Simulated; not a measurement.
# What other settings do to the phonons of (BP)2(GaN)1 [001] superlattice, started as zinc blende, part 2 of 2

Which inputs matter for the phonons of (BP)2(GaN)1 [001] superlattice, started as zinc blende, and which break the run?

DFT LDA, scalar-relativistic, plane waves, PAW.

So far. Step 2 (Modes at Γ): Before it was imposed, the acoustic sum rule was missed by 1.1e-4 eV/Å². Small misses are needed for a sound result but don't prove that mesh and cutoff are converged. The lowest optical mode is imaginary, 117.8i cm⁻¹, so the energy falls along it.

The structure was built from a prototype and need not be the compound's stable phase.

## 4. Test: a typed displacement of 0.01 Å

The change under test: a typed displacement of 0.01 Å. A short step drowns in force noise and a long one picks up anharmonic terms. Against the base run the input also has finite displacements, to which this key belongs, in place of linear response, in the unit cell.

File input.yaml:

```yaml
crystal:
  lattice:
    - [2.2664111837, 2.2664111837, 0.0]
    - [-2.1931281158, 2.1931281158, 0.0]
    - [2.2297696498, 0.036641534, 6.8744289541]
  atoms:
    - { symbol: B, position: [0.0063612515, -0.0063612515, -0.0127225029] }
    - { symbol: B, position: [0.3426650794, 0.6573349206, 0.3146698413] }
    - { symbol: Ga, position: [0.6449598039, 0.3550401961, 0.7100803921] }
    - { symbol: "N", position: [0.0655034774, 0.4344965226, 0.8689930452] }
    - { symbol: P, position: [0.4257869267, 0.0742130733, 0.1484261467] }
    - { symbol: P, position: [0.7647234611, 0.7352765389, 0.4705530779] }
kpoints:
  mp_grid: { grid: [12, 12, 12] }
hamiltonian:
  xc: lda
scf:
  occupations: { method: methfessel_paxton, width: 0.2 }
output:
  eigenvalues: true
phonons:
  method: fd
  supercell: [1, 1, 1]
  amplitude: 0.01
```

Launch:

```console
> dft run input.yaml --threads 8 --pin off --max-ram 14336MiB --backend cpu --events-out ev --progress --plain --runs-dir out
```

Numbers of over 12 decimals in the logs are rounded to 6 here.

The program printed:

```text
[...]
Crystal: 6 atoms, lattice volume = 68.339 Å³
Basis set: ecut = 420 eV, 1331 PW (Γ)
Bands: 23, of which v1, the nominal top of the filled ones, is band 17 counted from 1 (16 counted from 0)
Symmetry: 4 space group operations
k-points: 280 of 1728 (time reversal used)
[...]
SCF iter   1: F=—  HF=-5833.649963 eV  |F-HF|=—  |Δ(HF+E_count)|=         —  Δρ=9.25e-3  dr2=5.76e-2  ethr=1.77e-3  ⟨swp⟩=6.1  Hψ=33579  notcnv=0
[...]
SCF iter  10: F=-5833.635383 eV  HF=-5833.635383 eV  |F-HF|=1.01e-10  |Δ(HF+E_count)|=   1.15e-9  S|Δr|=    0.00e0  Δρ=5.51e-7  dr2=2.75e-10  ethr=2.94e-12  ⟨swp⟩=10.0  Hψ=33068  notcnv=0
SCF 1 converged in 10 iterations: F = -5833.635383 eV  dr2 = 2.75e-10
[...]
Symmetry: 1 space group operations
k-points: 868 of 1728 (time reversal used)
[...]
iter 1 solved again at ethr=5.21e-7 eV; its pass at ethr=3.10e-3 eV (dr2=1.77e-4 eV) is discarded
[...]
SCF iter   9: F=-5833.634683 eV  HF=-5833.634683 eV  |F-HF|=5.46e-12  |Δ(HF+E_count)|=  1.64e-11  S|Δr|=    0.00e0  Δρ=6.18e-8  dr2=5.29e-12  ethr=1.00e-12  ⟨swp⟩=4.0  Hψ=60487  notcnv=0
SCF 2 converged in 9 iterations: F = -5833.634683 eV  dr2 = 5.29e-12
[...]
SCF iter   6: F=-5833.634692 eV  HF=-5833.634692 eV  |F-HF|=3.91e-11  |Δ(HF+E_count)|=  1.22e-10  S|Δr|=    0.00e0  Δρ=1.86e-7  dr2=4.83e-11  ethr=1.00e-12  ⟨swp⟩=4.2  Hψ=68122  notcnv=0
SCF 3 converged in 6 iterations: F = -5833.634692 eV  dr2 = 4.83e-11
[...]
SCF iter   9: F=-5833.634730 eV  HF=-5833.634730 eV  |F-HF|=3.64e-12  |Δ(HF+E_count)|=  3.82e-11  S|Δr|=    0.00e0  Δρ=7.16e-8  dr2=9.30e-12  ethr=1.00e-12  ⟨swp⟩=4.0  Hψ=65412  notcnv=0
SCF 4 converged in 9 iterations: F = -5833.634730 eV  dr2 = 9.30e-12
[...]
SCF iter   6: F=-5833.634720 eV  HF=-5833.634720 eV  |F-HF|=2.55e-11  |Δ(HF+E_count)|=  4.37e-11  S|Δr|=    0.00e0  Δρ=1.41e-7  dr2=2.55e-11  ethr=1.00e-12  ⟨swp⟩=4.0  Hψ=67861  notcnv=0
SCF 5 converged in 6 iterations: F = -5833.634720 eV  dr2 = 2.55e-11
[...]
SCF iter   9: F=-5833.634414 eV  HF=-5833.634414 eV  |F-HF|=8.19e-12  |Δ(HF+E_count)|=  5.55e-11  S|Δr|=    0.00e0  Δρ=1.19e-7  dr2=1.29e-11  ethr=1.00e-12  ⟨swp⟩=4.6  Hψ=67763  notcnv=0
SCF 6 converged in 9 iterations: F = -5833.634414 eV  dr2 = 1.29e-11
[...]
SCF iter   5: F=-5833.634409 eV  HF=-5833.634409 eV  |F-HF|=1.13e-10  |Δ(HF+E_count)|=  5.46e-12  S|Δr|=    0.00e0  Δρ=2.83e-7  dr2=4.03e-11  ethr=1.00e-12  ⟨swp⟩=4.3  Hψ=68139  notcnv=0
SCF 7 converged in 5 iterations: F = -5833.634409 eV  dr2 = 4.03e-11
[...]
SCF iter   9: F=-5833.634257 eV  HF=-5833.634257 eV  |F-HF|=5.46e-12  |Δ(HF+E_count)|=  2.36e-11  S|Δr|=    0.00e0  Δρ=7.24e-8  dr2=8.07e-12  ethr=1.00e-12  ⟨swp⟩=4.0  Hψ=59628  notcnv=0
SCF 8 converged in 9 iterations: F = -5833.634257 eV  dr2 = 8.07e-12
[...]
SCF iter   6: F=-5833.634260 eV  HF=-5833.634260 eV  |F-HF|=1.55e-11  |Δ(HF+E_count)|=  6.28e-11  S|Δr|=    0.00e0  Δρ=1.32e-7  dr2=1.67e-11  ethr=1.00e-12  ⟨swp⟩=4.0  Hψ=67212  notcnv=0
SCF 9 converged in 6 iterations: F = -5833.634260 eV  dr2 = 1.67e-11
[...]
SCF iter   9: F=-5833.634687 eV  HF=-5833.634687 eV  |F-HF|=7.28e-12  |Δ(HF+E_count)|=  2.27e-11  S|Δr|=    0.00e0  Δρ=1.45e-7  dr2=2.09e-11  ethr=1.00e-12  ⟨swp⟩=4.9  Hψ=69000  notcnv=0
SCF 10 converged in 9 iterations: F = -5833.634687 eV  dr2 = 2.09e-11
[...]
SCF iter   6: F=-5833.634691 eV  HF=-5833.634691 eV  |F-HF|=1.46e-11  |Δ(HF+E_count)|=  1.64e-11  S|Δr|=    0.00e0  Δρ=1.43e-7  dr2=2.10e-11  ethr=1.00e-12  ⟨swp⟩=4.1  Hψ=66928  notcnv=0
SCF 11 converged in 6 iterations: F = -5833.634691 eV  dr2 = 2.10e-11
[...]
SCF iter   9: F=-5833.634521 eV  HF=-5833.634521 eV  |F-HF|=7.28e-12  |Δ(HF+E_count)|=  4.55e-11  S|Δr|=    0.00e0  Δρ=1.71e-7  dr2=2.20e-11  ethr=1.00e-12  ⟨swp⟩=5.0  Hψ=70670  notcnv=0
SCF 12 converged in 9 iterations: F = -5833.634521 eV  dr2 = 2.20e-11
[...]
SCF iter   5: F=-5833.634520 eV  HF=-5833.634520 eV  |F-HF|=5.64e-11  |Δ(HF+E_count)|=  1.33e-10  S|Δr|=    0.00e0  Δρ=2.10e-7  dr2=7.18e-11  ethr=1.00e-12  ⟨swp⟩=3.0  Hψ=78306  notcnv=0
SCF 13 converged in 5 iterations: F = -5833.634520 eV  dr2 = 7.18e-11
SCF converged after 10 iterations
[...]
Free energy (F): -5833.635383 eV
[...]
Internal energy: -5833.634381 eV  (E = F + TS)
E sigma→0 (E₀):  -5833.635133 eV
Entropy (-TS):   -0.001002 eV (-0.167 meV/atom)
Fermi energy:    11.220512 eV
[...]
--- Forces (eV/Å), atoms counted from 1 ---
  atom   1  B     -0.00000000    -0.00000000    -0.00014279
  atom   2  B      0.00000000     0.00000000     0.00020619
  atom   3  Ga    -0.00000000    -0.00000000    -0.00010289
  atom   4  N      0.00000000     0.00000000     0.00021772
  atom   5  P     -0.00000000    -0.00000000    -0.00011954
  atom   6  P     -0.00000000    -0.00000000    -0.00006181
  max |Σ_I F_I| component: 3.13e-6 eV/Å
--- Band table (eV; the first three rows and the last of 280) ---
  k-point 0: bands = [... 13 lower, 7.3200, 9.1074, 9.6866, 10.5437, 11.4462, 12.0601, 12.7135, 13.9804, ... 2 higher]
  k-point 1: bands = [... 13 lower, 7.3316, 9.0243, 9.6453, 10.5624, 11.4078, 12.0625, 12.7007, 14.0039, ... 2 higher]
  k-point 2: bands = [... 13 lower, 7.3637, 8.7989, 9.5323, 10.6030, 11.3069, 12.0737, 12.6629, 14.0409, ... 2 higher]
  k-point 279: bands = [... 13 lower, 4.9994, 5.0990, 5.7129, 5.8353, 11.8389, 11.9076, 12.3847, 13.2369, ... 2 higher]
--- Phonons: 12 displaced members + reference (amplitude 0.01 Å, Σ member SCF iterations 88) ---
  symmetry images taken by strict's conditions (phonons.symmetry_images: auto; settled by no image being taken that strict refuses)
  ASR residual: 3.298e-4 → 0.000e0 eV/Å²; symmetrization residual: 3.335e-4 eV/Å²
  largest component of a force at the reference: 2.2e-4 eV/Å
  ASR residual per site (eV/Å²): 1.59e-4 1.62e-4 3.30e-4 1.32e-4 2.01e-4 1.90e-4
[...]
density of states and harmonic sums: on the 20×20×9 q-mesh, interpolated from the force constants of a 1×1×1 supercell (no non-analytic term)
  largest difference from the sums on the solved wave vectors: F 3.74e-1 eV, S 6.76e-4 and C_V 3.01e-4 eV/K
  zero-point energy: 0.490155 eV/cell   skipped modes (ω ≤ 0): 890, of them read as no rigid motion or as one in doubt: 887 (5.033e-1 modes/cell left out, lowest -121.72 cm⁻¹)   left out of the sums: 2.80e-2 of the cell's modes: C_V's classical limit lies that fraction below 3 k_B per atom; for a crystal, a wire or a layer, F and S can be off by more, and a phonons.interpolated_qmesh denser along its periods is the remedy for the sampling
```

It took 2.5 min on 8 threads of Arm Neoverse V2, shared host; peak memory 1.5 GiB.

This step gave:

```
sum-rule residual before enforcement : 3.30e-4 eV/Å²
lowest optical zone-centre mode      : -117.7 cm⁻¹
```

Patterns of degenerate modes are one choice out of their space. The modes at Γ (shares of kinetic energy by element, %) (negative means imaginary):

```
mode  frequency (cm⁻¹)  symmetry  B %  Ga %  N %  P %
   1            -117.7        B1   63     1   35    1
   2               0.0  acoustic   13    42    8   37
   3               0.0  acoustic   13    42    8   37
   4               0.0  acoustic   13    42    8   37
   5             159.2        B1   11    32   18   39
   6             181.5        B2   12    44    2   41
   7             273.1        B2   20     5    0   75
   8             314.6        A1    9    53    0   38
   9             332.3        B1   24    10   21   45
  10             372.3        B1   15    15   18   52
  11             442.5        A1   12     0   11   76
  12             583.8        A1   10     5   58   27
  13             597.8        B2    6     9   78    7
  14             760.1        B1   73     0    0   27
  15             767.5        B2   75     0    4   20
  16             795.4        A1   82     0    0   18
  17             807.7        A1   73     0   23    4
  18             823.4        B2   74     0    7   19
```

With finite displacements and a typed displacement of 0.01 Å in place of linear response, the modes at Γ move by up to 0.1 cm⁻¹.

## 5. What came out

```yaml
highest_optical_mode_at_the_zone_centre_no_lo_to_term_base: 823 cm⁻¹
lowest_optical_zone_centre_mode_base: -118 cm⁻¹
highest_optical_mode_at_the_zone_centre_no_lo_to_term_a_typed_displacement_of_0p01_a: 823 cm⁻¹
lowest_optical_zone_centre_mode_a_typed_displacement_of_0p01_a: -118 cm⁻¹
```

In words: With Anderson mixing at beta 1.5 the run was refused at the start: mixing far too strong. With finite displacements and a typed displacement of 0.01 Å in place of linear response, the modes at Γ move by up to 0.1 cm⁻¹. The base run itself has imaginary modes: it ran to its end, but the structure is not a minimum. With no gap, or one that is small against the smearing, the frequencies hang on the k mesh and the smearing, most of all near Kohn anomalies. The starting cell was built on a prototype and not taken from a measurement, so the phase need not exist. These are harmonic frequencies at zero temperature: anharmonic shifts, linewidths and thermal expansion are left out.

[Logs are printed without paths, hosts, clocks, repeated set-up lines and the standing remarks that a program may print on its own settings, such as how far it seeks lower states.]

[Hosts, paths, dates, database ids (printed as entryN), source tags and the programs' standing remarks are cut or masked in the printed files.]
